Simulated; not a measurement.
# CdSe monolayer under uniaxial strain along the armchair direction, normal to a, with the width clamped

Aim: how do the optical modes of CdSe monolayer shift and split under this strain?

Program: an electronic-structure code. Level of theory: DFT PBEsol, scalar-relativistic, plane waves, PAW; PAW set soft_1. Results are calculated unless marked as measured.

### Step 1. Set-up

The cell holds 2 atoms: 1 Cd and 1 Se. Its edges and angles: a = 4.450 Å, b = 4.450 Å, c = 24.400 Å, α = 90.0°, β = 90.0°, γ = 120.0°. Vacuum lies along c. The height across the vacuum is the one that the program set for its solve, not the one typed.

### Step 2. Bringing the structure to rest

Harmonic phonons are second derivatives at a point where the forces vanish, and they are wanted at zero stress, so atoms and cell are relaxed first. The program lengthens the typed cell of 20.0 Å along the normal to 24.4 Å, as its cut-off of the electrostatics needs, and moves no atom.

File input.yaml:

```yaml
crystal:
  lattice:
    - [4.45, 0.0, 0.0]
    - [-2.225, 3.85381, 0.0]
    - [0.0, 0.0, 20.0]
  atoms:
    - { symbol: Cd, position: [0.333333, 0.666667, 0.5075] }
    - { symbol: Se, position: [0.666667, 0.333333, 0.4925] }
  periodic: [true, true, false]
kpoints:
  mp_grid: { grid: [9, 9, 1] }
hamiltonian:
  xc: pbesol
  pseudopotentials: { kind: paw, paw: { folder: soft_1 }, xc_functional: pbe }
scf:
  occupations: { method: gaussian, width: 0.02 }
output:
  forces: true
  stress: true
  eigenvalues: true
  write_density: true
  write_potential: true
  elf: true
  volumetric_format: npy
relax:
  adjacent_minimum: "off"
  f_tol: 0.005
  max_steps: 80
  cell: { stress_2d_tol: 0.02 }
```

On the command line:

```bash
$ dft run input.yaml --threads 4 --pin off --max-ram 16384MiB --backend cpu --events-out ev --progress --plain --runs-dir out
```

Numbers of over 12 decimals in the logs are rounded to 6 here.

Output:

```text
Warning: crystal.periodic: the lattice vector that does not repeat stood 0.000° off the slab's normal, 20.000 Å along it as the deck builds it. The run solves the slab on a vector along the normal, 24.400 Å long, with every atom where it was (on the deck's vector they left 19.70 Å outside them, and the widest stretch free of ions among them is 0.30 Å). A fractional position that the run reports is one of the run's ce [...]
Warning: the atoms were moved onto the symmetric positions of the space group found under crystal.symmetry.tolerance 1.0e-5 (fractional; no operation is sought that the atoms, as they stand in a round, miss by more than twice it, and no atom is moved by as much as it), and the run uses the moved positions. Before a round's move an operation carried an atom to 4.45e-6 Å from where it should land, the largest such dist [...]
crystal.periodic: the lattice vector that does not repeat stood 0.000° off the slab's normal, 20.000 Å along it as the deck builds it. The run solves the slab on a vector along the normal, 24.400 Å long, with every atom where it was (on the deck's vector they left 19.70 Å outside them, and the widest stretch free of ions among them is 0.30 Å). A fractional position that the run reports is one of the run's cell, which [...]
Engine: dft, aarch64-unknown-linux-gnu
Pseudopotentials: kind: paw
Pseudopotential: Cd, paw, valence charge 20, recommended cutoff 420 eV (normal), soft_1/Cd.paw
Pseudopotential: Se, paw, valence charge 16, recommended cutoff 420 eV (normal), soft_1/Se.paw
Functional definition: PBEsol
  exchange = pbesol_x
  correlation = pbesol_c
Crystal: 2 atoms, lattice volume = 418.447 Å³
Basis set: ecut = 420 eV, 8235 PW (Γ), exchange–correlation on 60×60×360 points (8 copies of the dense FFT grid, shifted against one another)
Bands: 22, of which v1, the nominal top of the filled ones, is band 18 counted from 1 (17 counted from 0)
Symmetry: 6 space group operations
Space group: P3m1 (ITA 156), of the structure as read, at distance tolerance 7.5e-5 Å
k-points: 12 of 81 (time reversal used)
Non-local potential: Cd, projectors of the file, l = 0: 3, l = 1: 2, l = 2: 2, l = 3: 1
Non-local potential: Se, projectors of the file, l = 0: 2, l = 1: 2, l = 2: 3, l = 3: 1
PAW form: soft (Blöchl's): semilocal exchange-correlation on the pseudo side does not see the compensation charge
PAW frozen core: Cd, regenerated for the run's functional, and the local potential with it (the file was generated under x = pbe(κ = 0.804, μ = 0.219515), c = pbe(β = 0.066725))
PAW frozen core: Se, regenerated for the run's functional, and the local potential with it (the file was generated under x = pbe(κ = 0.804, μ = 0.219515), c = pbe(β = 0.066725))
PAW one-centre angular grid: Cd, 590 points (default); XC on 64 Gauss nodes
PAW one-centre angular grid: Se, 590 points (default); XC on 64 Gauss nodes
Initial density: superposition of atomic densities (neutral atoms: chi_scale 0, normalization atom)
Initial wavefunctions: pseudopotential atomic-orbital guess
Functional: x = pbesol(κ = 0.804, μ = 0.123457), c = pbesol(β = 0.046)
SCF iter   1: F=—  HF=-13609.411735 eV  |F-HF|=—  |Δ(HF+E_count)|=         —  Δρ=1.35e-2  dr2=1.88e0  ethr=3.10e-3  ⟨swp⟩=12.7  Hψ=1791  notcnv=0
preconditioner: auto → Resta (q_TF=auto, 1.813 Å⁻¹)  ε∞=1.5  [insulator: Δε(μ)=1.706 eV  Ē_g=10.782 eV  σ=0.020 eV  W_gap=1.00  n_scr=56 (ndim 8)  ℏωp=7.7 eV  f_vac=0.815  D(μ)=0.00/eV (n_scr^D=0)  ε∞_Penn≈1.5  vacuum switching on, ρ_ref=8.4e-3 e/Å³]
SCF iter   2: F=—  HF=-13608.867150 eV  |F-HF|=—  |Δ(HF+E_count)|=   5.45e-1  Δρ=6.18e-3  dr2=1.81e-1  ethr=3.10e-3  ⟨swp⟩=4.2  Hψ=638  notcnv=0
SCF iter   3: F=—  HF=-13608.818063 eV  |F-HF|=—  |Δ(HF+E_count)|=   4.91e-2  Δρ=2.45e-3  dr2=3.33e-2  ethr=5.02e-4  ⟨swp⟩=4.0  Hψ=692  notcnv=0
SCF iter   4: F=—  HF=-13608.815207 eV  |F-HF|=—  |Δ(HF+E_count)|=   2.86e-3  Δρ=9.67e-4  dr2=7.53e-3  ethr=9.24e-5  ⟨swp⟩=4.0  Hψ=541  notcnv=0
SCF iter   5: F=—  HF=-13608.813718 eV  |F-HF|=—  |Δ(HF+E_count)|=   1.49e-3  Δρ=3.11e-4  dr2=3.11e-4  ethr=2.09e-5  ⟨swp⟩=3.9  Hψ=594  notcnv=0
SCF iter   6: F=—  HF=-13608.813827 eV  |F-HF|=—  |Δ(HF+E_count)|=   1.09e-4  Δρ=8.06e-5  dr2=2.23e-5  ethr=8.65e-7  ⟨swp⟩=2.4  Hψ=586  notcnv=0
SCF iter   7: F=—  HF=-13608.813831 eV  |F-HF|=—  |Δ(HF+E_count)|=   3.51e-6  Δρ=2.99e-5  dr2=3.27e-6  ethr=6.20e-8  ⟨swp⟩=2.9  Hψ=529  notcnv=0
SCF iter   8: F=—  HF=-13608.813834 eV  |F-HF|=—  |Δ(HF+E_count)|=   2.96e-6  Δρ=5.72e-6  dr2=8.45e-8  ethr=2.78e-10  ⟨swp⟩=17.2  Hψ=2855  notcnv=0
SCF iter   9: F=-13608.813834 eV  HF=-13608.813834 eV  |F-HF|=4.02e-9  |Δ(HF+E_count)|=   4.41e-8  Δρ=9.35e-7  dr2=3.66e-9  ethr=2.35e-10  ⟨swp⟩=14.2  Hψ=2123  notcnv=0
SCF 1 converged in 9 iterations: F = -13608.813834 eV  dr2 = 3.66e-9
  greatest PAW one-centre occupation: 1.000 electrons in one spin orbital (limit 2), on the Cd atom at site 0 (counted from 0), in its partial waves of l = 0
relax step   1: F+E_penalty+E_count = -13608.81383360 eV  Δ(F+E_penalty+E_count) = +0.000e0 eV  max|allowed force component| = 7.854e-2 eV/Å  Δτ_max = 0.0000 Å  P = -1.252 N/m  Ω = 418.447 Å³  fix = [c, alpha, beta]  reactions: c -0.000 N/m  (9 SCF iters, dr2 threshold 1.00e-7 eV, accepted)
Crystal: 2 atoms, lattice volume = 406.988 Å³
Basis set: ecut = 420 eV, 8031 PW (Γ), exchange–correlation on 60×60×360 points (8 copies of the dense FFT grid, shifted against one another)
Initial density: handed on by an earlier stage of this run
Initial wavefunctions: those handed on with the density
iter 1 solved again at ethr=4.98e-6 eV; its pass at ethr=3.10e-3 eV (dr2=1.79e-3 eV) is discarded
SCF iter   1: F=—  HF=-13608.840099 eV  |F-HF|=—  |Δ(HF+E_count)|=         —  Δρ=5.39e-4  dr2=1.84e-3  ethr=4.98e-6  ⟨swp⟩=3.3  Hψ=1863  notcnv=0
preconditioner: auto → Resta (q_TF=auto, 1.821 Å⁻¹)  ε∞=1.5  [insulator: Δε(μ)=1.218 eV  Ē_g=11.255 eV  σ=0.020 eV  W_gap=1.00  n_scr=44 (ndim 8)  ℏωp=7.8 eV  f_vac=0.821  D(μ)=0.00/eV (n_scr^D=0)  ε∞_Penn≈1.5  vacuum switching on, ρ_ref=9.2e-3 e/Å³]
SCF iter   2: F=—  HF=-13608.839595 eV  |F-HF|=—  |Δ(HF+E_count)|=   5.04e-4  Δρ=1.72e-4  dr2=9.89e-5  ethr=4.98e-6  ⟨swp⟩=2.0  Hψ=415  notcnv=0
SCF iter   3: F=—  HF=-13608.839561 eV  |F-HF|=—  |Δ(HF+E_count)|=   3.43e-5  Δρ=8.37e-5  dr2=2.64e-5  ethr=2.75e-7  ⟨swp⟩=3.1  Hψ=542  notcnv=0
SCF iter   4: F=—  HF=-13608.839563 eV  |F-HF|=—  |Δ(HF+E_count)|=   2.09e-6  Δρ=1.78e-5  dr2=2.08e-6  ethr=7.33e-8  ⟨swp⟩=2.5  Hψ=383  notcnv=0
SCF iter   5: F=—  HF=-13608.839563 eV  |F-HF|=—  |Δ(HF+E_count)|=   6.07e-7  Δρ=7.25e-6  dr2=6.79e-7  ethr=5.77e-9  ⟨swp⟩=3.0  Hψ=464  notcnv=0
SCF iter   6: F=-13608.839563 eV  HF=-13608.839563 eV  |F-HF|=4.14e-8  |Δ(HF+E_count)|=   2.66e-8  Δρ=2.76e-6  dr2=2.80e-8  ethr=5.56e-10  ⟨swp⟩=14.2  Hψ=2498  notcnv=0
SCF 2 converged in 6 iterations: F = -13608.839563 eV  dr2 = 2.80e-8
relax step   2: F+E_penalty+E_count = -13608.83956339 eV  Δ(F+E_penalty+E_count) = -2.573e-2 eV  max|allowed force component| = 1.440e-2 eV/Å  Δτ_max = 0.0133 Å  P = -0.377 N/m  Ω = 406.988 Å³  energy of the carried Pulay correction = +1.712e-4 eV  fix = [c, alpha, beta]  reactions: c -0.000 N/m  (6 SCF iters, dr2 threshold 2.00e-7 eV, accepted)
Crystal: 2 atoms, lattice volume = 402.125 Å³
Basis set: ecut = 420 eV, 7935 PW (Γ), exchange–correlation on 60×60×360 points (8 copies of the dense FFT grid, shifted against one another)
iter 1 solved again at ethr=1.06e-6 eV; its pass at ethr=3.10e-3 eV (dr2=3.82e-4 eV) is discarded
SCF iter   1: F=—  HF=-13608.841872 eV  |F-HF|=—  |Δ(HF+E_count)|=         —  Δρ=2.28e-4  dr2=3.22e-4  ethr=1.06e-6  ⟨swp⟩=3.2  Hψ=1828  notcnv=0
preconditioner: auto → Resta (q_TF=auto, 1.825 Å⁻¹)  ε∞=1.5  [insulator: Δε(μ)=1.243 eV  Ē_g=11.314 eV  σ=0.020 eV  W_gap=1.00  n_scr=44 (ndim 8)  ℏωp=7.9 eV  f_vac=0.822  D(μ)=0.00/eV (n_scr^D=0)  ε∞_Penn≈1.5  vacuum switching on, ρ_ref=9.3e-3 e/Å³]
SCF iter   2: F=—  HF=-13608.841787 eV  |F-HF|=—  |Δ(HF+E_count)|=   8.52e-5  Δρ=7.22e-5  dr2=2.55e-5  ethr=8.96e-7  ⟨swp⟩=2.1  Hψ=392  notcnv=0
SCF iter   3: F=—  HF=-13608.841790 eV  |F-HF|=—  |Δ(HF+E_count)|=   2.51e-6  Δρ=3.52e-5  dr2=6.45e-6  ethr=7.08e-8  ⟨swp⟩=2.8  Hψ=505  notcnv=0
SCF iter   4: F=—  HF=-13608.841790 eV  |F-HF|=—  |Δ(HF+E_count)|=   9.35e-8  Δρ=1.32e-5  dr2=1.67e-6  ethr=1.79e-8  ⟨swp⟩=2.4  Hψ=384  notcnv=0
SCF iter   5: F=-13608.841790 eV  HF=-13608.841789 eV  |F-HF|=8.45e-8  |Δ(HF+E_count)|=   1.22e-7  Δρ=3.28e-6  dr2=6.26e-8  ethr=5.56e-10  ⟨swp⟩=14.2  Hψ=2700  notcnv=0
SCF 3 converged in 5 iterations: F = -13608.841790 eV  dr2 = 6.26e-8
relax step   3: F+E_penalty+E_count = -13608.84178953 eV  Δ(F+E_penalty+E_count) = -2.226e-3 eV  max|allowed force component| = 1.034e-2 eV/Å  Δτ_max = 0.0017 Å  P = +0.038 N/m  Ω = 402.125 Å³  energy of the carried Pulay correction = +2.461e-4 eV  fix = [c, alpha, beta]  reactions: c +0.000 N/m  (5 SCF iters, dr2 threshold 2.00e-7 eV, accepted)
[...]
relax step   4: F+E_penalty+E_count = -13608.84190084 eV  Δ(F+E_penalty+E_count) = -1.113e-4 eV  max|allowed force component| = 4.999e-3 eV/Å  Δτ_max = 0.0200 Å  P = -0.003 N/m  Ω = 401.634 Å³  energy of the carried Pulay correction = +2.537e-4 eV  fix = [c, alpha, beta]  reactions: c -0.000 N/m  (7 SCF iters, dr2 threshold 6.68e-9 eV, accepted)
[...]
relax step   5: F+E_penalty+E_count = -13608.84192650 eV  Δ(F+E_penalty+E_count) = -2.566e-5 eV  max|allowed force component| = 7.149e-4 eV/Å  Δτ_max = 0.0075 Å  P = +0.001 N/m  Ω = 401.961 Å³  energy of the carried Pulay correction = +2.486e-4 eV  fix = [c, alpha, beta]  reactions: c +0.000 N/m  (9 SCF iters, accepted)
Initial wavefunctions: pseudopotential atomic-orbital guess (no wavefunctions were taken with the density)
iter 1 solved again at ethr=1.95e-7 eV; its pass at ethr=3.10e-3 eV (dr2=7.02e-5 eV) is discarded
SCF iter   1: F=—  HF=-13608.841653 eV  |F-HF|=—  |Δ(HF+E_count)|=         —  Δρ=1.88e-5  dr2=2.55e-7  ethr=1.95e-7  ⟨swp⟩=5.5  Hψ=2830  notcnv=0
preconditioner: auto → Resta (q_TF=auto, 1.825 Å⁻¹)  ε∞=1.5  [insulator: Δε(μ)=1.247 eV  Ē_g=11.300 eV  σ=0.020 eV  W_gap=1.00  n_scr=44 (ndim 8)  ℏωp=7.9 eV  f_vac=0.822  D(μ)=0.00/eV (n_scr^D=0)  ε∞_Penn≈1.5  vacuum switching on, ρ_ref=9.3e-3 e/Å³]
SCF iter   2: F=—  HF=-13608.841663 eV  |F-HF|=—  |Δ(HF+E_count)|=   9.93e-6  Δρ=8.77e-6  dr2=8.57e-8  ethr=7.09e-10  ⟨swp⟩=3.2  Hψ=580  notcnv=0
SCF iter   3: F=—  HF=-13608.841663 eV  |F-HF|=—  |Δ(HF+E_count)|=   5.27e-8  Δρ=3.10e-6  dr2=9.67e-9  ethr=2.38e-10  ⟨swp⟩=2.8  Hψ=405  notcnv=0
SCF iter   4: F=—  HF=-13608.841663 eV  |F-HF|=—  |Δ(HF+E_count)|=   3.93e-9  Δρ=4.58e-7  dr2=3.78e-10  ethr=2.69e-11  ⟨swp⟩=2.8  Hψ=543  notcnv=0
SCF iter   5: F=—  HF=-13608.841663 eV  |F-HF|=—  |Δ(HF+E_count)|=  2.36e-10  Δρ=1.60e-7  dr2=5.53e-11  ethr=1.05e-12  ⟨swp⟩=2.9  Hψ=487  notcnv=0
SCF iter   6: F=—  HF=-13608.841663 eV  |F-HF|=—  |Δ(HF+E_count)|=  2.00e-11  Δρ=4.54e-8  dr2=1.24e-11  ethr=1.00e-12  ⟨swp⟩=1.9  Hψ=288  notcnv=0
SCF iter   7: F=-13608.841663 eV  HF=-13608.841663 eV  |F-HF|=1.46e-11  |Δ(HF+E_count)|=  3.09e-11  Δρ=1.45e-8  dr2=5.82e-13  ethr=1.00e-12  ⟨swp⟩=10.8  Hψ=1526  notcnv=0
SCF 6 converged in 7 iterations: F = -13608.841663 eV  dr2 = 5.82e-13
relax step   6: F+E_penalty+E_count = -13608.84166263 eV  Δ(F+E_penalty+E_count) = +2.639e-4 eV  max|allowed force component| = 7.369e-4 eV/Å  Δτ_max = 0.0000 Å  P = +0.002 N/m  Ω = 401.961 Å³  fix = [c, alpha, beta]  reactions: c +0.000 N/m  stress off target by 1.83e-3 N/m on what of the cell is left free  SCF on the basis re-selected at this cell (its energy is not comparable with the rows above)  (7 SCF iters)
basis re-selected at this cell: Δ(F+E_penalty+E_count) = +2.639e-4 eV, ΔP = +0.000 N/m vs the last step (what re-selecting the basis moved, of the pressure what is left beyond the Pulay correction that the steps carried, after the strain that the cell walked since its last selection, with what the two solves' SCF thresholds leave and, on support functions, any second-order correction that the steps lacked; it is no m [...]
WARN: The output density's exchange-correlation potential varies sharply where the density is thin. Do not read a vacuum level from v_tot or v_xc, or from such a field of the output density. On a cell that repeats whose density bears no net charge and no dipole along the vacuum's axis use v_es (v_loc + v_h of the components); under efield.dipole_correction with no amplitude use v_es + v_field, which holds any externa [...]
SCF converged after 7 iterations
Free energy (F): -13608.841663 eV
Harris-Foulkes:  -13608.841663 eV  (|F-HF|=1.46e-11)
Internal energy: -13608.841663 eV  (E = F + TS)
E sigma→0 (E₀):  -13608.841663 eV
Fermi energy:    -5.078687 eV
--- Per-component energies (eV) ---
  E_band       = -1353.697174
  E_kinetic    = 551.137314
  E_local      = -45431.198258  (includes V_loc(G=0)·N_el)
  E_nonlocal   = -229.854225
  E_hartree    = 22393.535554
  E_xc         = -239.257449
  E_vxc        = -284.863127  (∫ρ·V_xc dr)
  E_paw        = -6115.987113  (= ΣΔE_a)
  E_vpaw       = -745.989973  (= ΣTr[D̂ρ^β])
  E_aug_tail   = -0.000042  (compensation charges beyond the density's cutoff)
  E_ewald      = 15461.432142
  E_core_change = 1.350413  (= ΣΔE_core)
  E_smearing   = -0.000000  (= −TS)
  E_closure    = 0.000000  (closes the sum)
  Σ components = -13608.841663   (vs F -13608.841663, Δ=0.00e0)
--- Forces (eV/Å), atoms counted from 1 ---
  atom   1  Cd     0.00000000    -0.00000000     0.00073691
  atom   2  Se    -0.00000000     0.00000000    -0.00073696
  max |Σ_I F_I| component: 5.66e-8 eV/Å
--- 2D stress c σ (N/m, compression-positive) ---
        0.001827       0.000000       0.000000
        0.000000       0.001827       0.000000
        0.000000       0.000000       0.000000
  P = ½ c Tr σ = 0.0018 N/m
--- Band table (eV; the first three rows and the last of 12) ---
  k-point 0: bands = [... 14 lower, -12.9371, -7.0167, -5.7023, -5.7023, -4.4553, -0.9211 (-0.9227°), -0.0636, 0.1966]
  k-point 1: bands = [... 14 lower, -12.9247, -6.9879, -6.4847, -5.8849, -3.6824, -0.8395 (-0.8407°), -0.0068, 0.2903]
  k-point 2: bands = [... 14 lower, -12.8924, -7.8144, -6.5945, -6.3016, -2.8167, -0.8227 (-0.8227°), 0.0858, 0.4684]
  k-point 11: bands = [... 14 lower, -12.6567, -9.3499, -8.1491, -5.8309, -1.6999, 0.0046, 1.0235, 1.6904]
  ° read free of the cell's end (the report's vacuum.weakly_bound_levels)
--- Relaxed structure (5 steps of the walk, 5 accepted, 1 SCFs on fresh bases) ---
  F+E_penalty+E_count = -13608.84166263 eV   max|allowed force component| = 7.369e-4 eV/Å   (the final SCF, on the basis selected at the relaxed cell)
  cell:  # Å, volume = 401.9607 Å³
    - [4.361457, 0.0, 0]
    - [-2.180728, 3.777132, 0]
    - [0, 0, 24.4]
  atoms:
    - { symbol: Cd, position: [0.333333, 0.666667, 0.415883] }
    - { symbol: Se, position: [0.666667, 0.333333, 0.403789] }
```

It took 23 s on 4 threads of Arm Neoverse V1, shared host; peak memory 0.71 GiB.

Relaxation path:

| step | energy less that of the first step (eV) | largest force component (eV/Å) | volume (Å³) |
| --- | --- | --- | --- |
| 1 | 0.0000 | 0.0785 | 418.45 |
| 2 | -0.0257 | 0.0144 | 406.99 |
| 3 | -0.0280 | 0.0103 | 402.13 |
| 4 | -0.0281 | 0.0050 | 401.63 |
| 5 | -0.0281 | 0.0007 | 401.96 |
| 6* | -0.0278 | 0.0007 | 401.96 |

Relaxation steps marked * repeat the geometry before them on a plane-wave basis chosen anew for their cell, so energy and pressure can jump there.

The run keeps the 6 symmetry operations that it works with, so distortions that break them were not tested.

| cell as run | before | after | change |
| --- | --- | --- | --- |
| a (Å) | 4.450 | 4.361 | -2.0 % |
| b (Å) | 4.450 | 4.361 | -2.0 % |

Final coordinates:

```xyz
2
Lattice="4.3615 0.0000 0.0000 -2.1807 3.7771 0.0000 0.0000 0.0000 24.4000" Properties=species:S:1:pos:R:3
Cd    0.0000    2.5181   10.1475
Se    2.1807    1.2590    9.8525
```

Numbers from this step:

```yaml
gap_on_the_k_mesh: 1.247 eV
area_per_atom: 8.237 Å²
```

Electrostatic potential energy in the ac plane at fractional y = 0.333, with atoms of Se within 0.2 Å of it. With pseudopotentials it is smooth inside the atoms' cores, unlike the true potential.

Ten even steps from '_' (-8.1 eV) to '@' (0.4 eV), each cell a mean:
```
@@@@@@@@@@@@@@@@@@@@@@@@@@@@
@@@@@@@@@@@@@@@@@@@@@@@@@@@@
@@@@@@@@@@@@@@@@@@@@@@@@@@@@
@@@@@@@@@@@@@@@@@@@@@@@@@@@@
@@@@@@@@@@@@@@@@@@@@@@@@@@@@
@@@@@@@@@@@@@@@@@@@@@@@@@@@@
@@@@@@@@@@@@@@@@@@@@@@@@@@@@
@@@@@@@@@@@@@@@@@@@@@@@@@@@@
@@@@@@@@@@@@@@@@@@@@@@@@@@@@
@@@@@@@@@@@@@@@@@@@@@@@@@@@@
@@@@@@@@@@@@@@@@@@@@@@@@@@@@
@@@@%%@@@@@@@@@@@@@@@@@@@@@@
%%%%##%%%%%%@@@@@@%%@@@@@@%%
++==--==++++--....::....::++
++++==++++==..__--++==____--
%%%%%%%%%%%%%%##**++++**%%%%
@@@@@@@@@@@@@@@@@@@@@@@@@@@@
@@@@@@@@@@@@@@@@@@@@@@@@@@@@
@@@@@@@@@@@@@@@@@@@@@@@@@@@@
@@@@@@@@@@@@@@@@@@@@@@@@@@@@
@@@@@@@@@@@@@@@@@@@@@@@@@@@@
@@@@@@@@@@@@@@@@@@@@@@@@@@@@
@@@@@@@@@@@@@@@@@@@@@@@@@@@@
@@@@@@@@@@@@@@@@@@@@@@@@@@@@
```
Columns run along a (4.4 Å; values clipped at the 3rd and 97th percentile), rows up along c (24.4 Å). Atoms in or near the plane, at fractional coordinates: Se at (0.67, 0.40).

ELF in the ac plane at fractional y = 0.333, with atoms of Se within 0.2 Å of it. It is the smooth field of the valence electrons, not physical close to the nuclei.

Ten even steps from '0' (0.00) to '9' (0.82), each cell a mean:
```
00000000000000
00000000000000
00000000000000
00000000000000
00000000000000
00000000000000
00000000000000
00000000000000
00000000000000
00000000000000
00000000000000
00000001111100
11111246777642
32222589878986
32123688645897
20001468999975
00000013444321
00000000000000
00000000000000
00000000000000
00000000000000
00000000000000
00000000000000
00000000000000
```
Columns run along a (4.4 Å), rows up along c (24.4 Å). Atoms in or near the plane, at fractional coordinates: Se at (0.67, 0.40).

Valence density in the ac plane at fractional y = 0.333, with atoms of Se within 0.2 Å of it. It is the smooth field of the valence electrons, not physical close to the nuclei.

Values in e/Å³, 24 rows by 14 columns, each cell a mean:
```
 0  0  0  0  0  0  0  0  0  0  0  0  0  0
 0  0  0  0  0  0  0  0  0  0  0  0  0  0
 0  0  0  0  0  0  0  0  0  0  0  0  0  0
 0  0  0  0  0  0  0  0  0  0  0  0  0  0
 0  0  0  0  0  0  0  0  0  0  0  0  0  0
 0  0  0  0  0  0  0  0  0  0  0  0  0  0
 0  0  0  0  0  0  0  0  0  0  0  0  0  0
 0  0  0  0  0  0  0  0  0  0  0  0  0  0
 0  0  0  0  0  0  0  0  0  0  0  0  0  0
 0  0  0  0  0  0  0  0  0  0  0  0  0  0
 0  0  0  0  0  0  0  0  0  0  0  0  0  0
 0  0  0  0  0  0  0  0  0  0  0  0  0  0
 0  0  0  0  0  0  0  0  0  0  0  0  0  0
 0  0  0  0  0  0  0  1  2  5  3  1  0  0
 0  0  0  0  0  0  0  1  8 23 13  2  1  0
 0  0  0  0  0  0  0  0  0  0  0  0  0  0
 0  0  0  0  0  0  0  0  0  0  0  0  0  0
 0  0  0  0  0  0  0  0  0  0  0  0  0  0
 0  0  0  0  0  0  0  0  0  0  0  0  0  0
 0  0  0  0  0  0  0  0  0  0  0  0  0  0
 0  0  0  0  0  0  0  0  0  0  0  0  0  0
 0  0  0  0  0  0  0  0  0  0  0  0  0  0
 0  0  0  0  0  0  0  0  0  0  0  0  0  0
 0  0  0  0  0  0  0  0  0  0  0  0  0  0
```
Columns run along a (4.4 Å), rows up along c (24.4 Å). Atoms in or near the plane, at fractional coordinates: Se at (0.67, 0.40).

[end of part 1 of 3]

[Logs are printed without paths, hosts, clocks, repeated set-up lines and the standing remarks that a program may print on its own settings, such as how far it seeks lower states.]

[Hosts, paths, dates, database ids (printed as entryN), source tags and the programs' standing remarks are cut or masked in the printed files.]
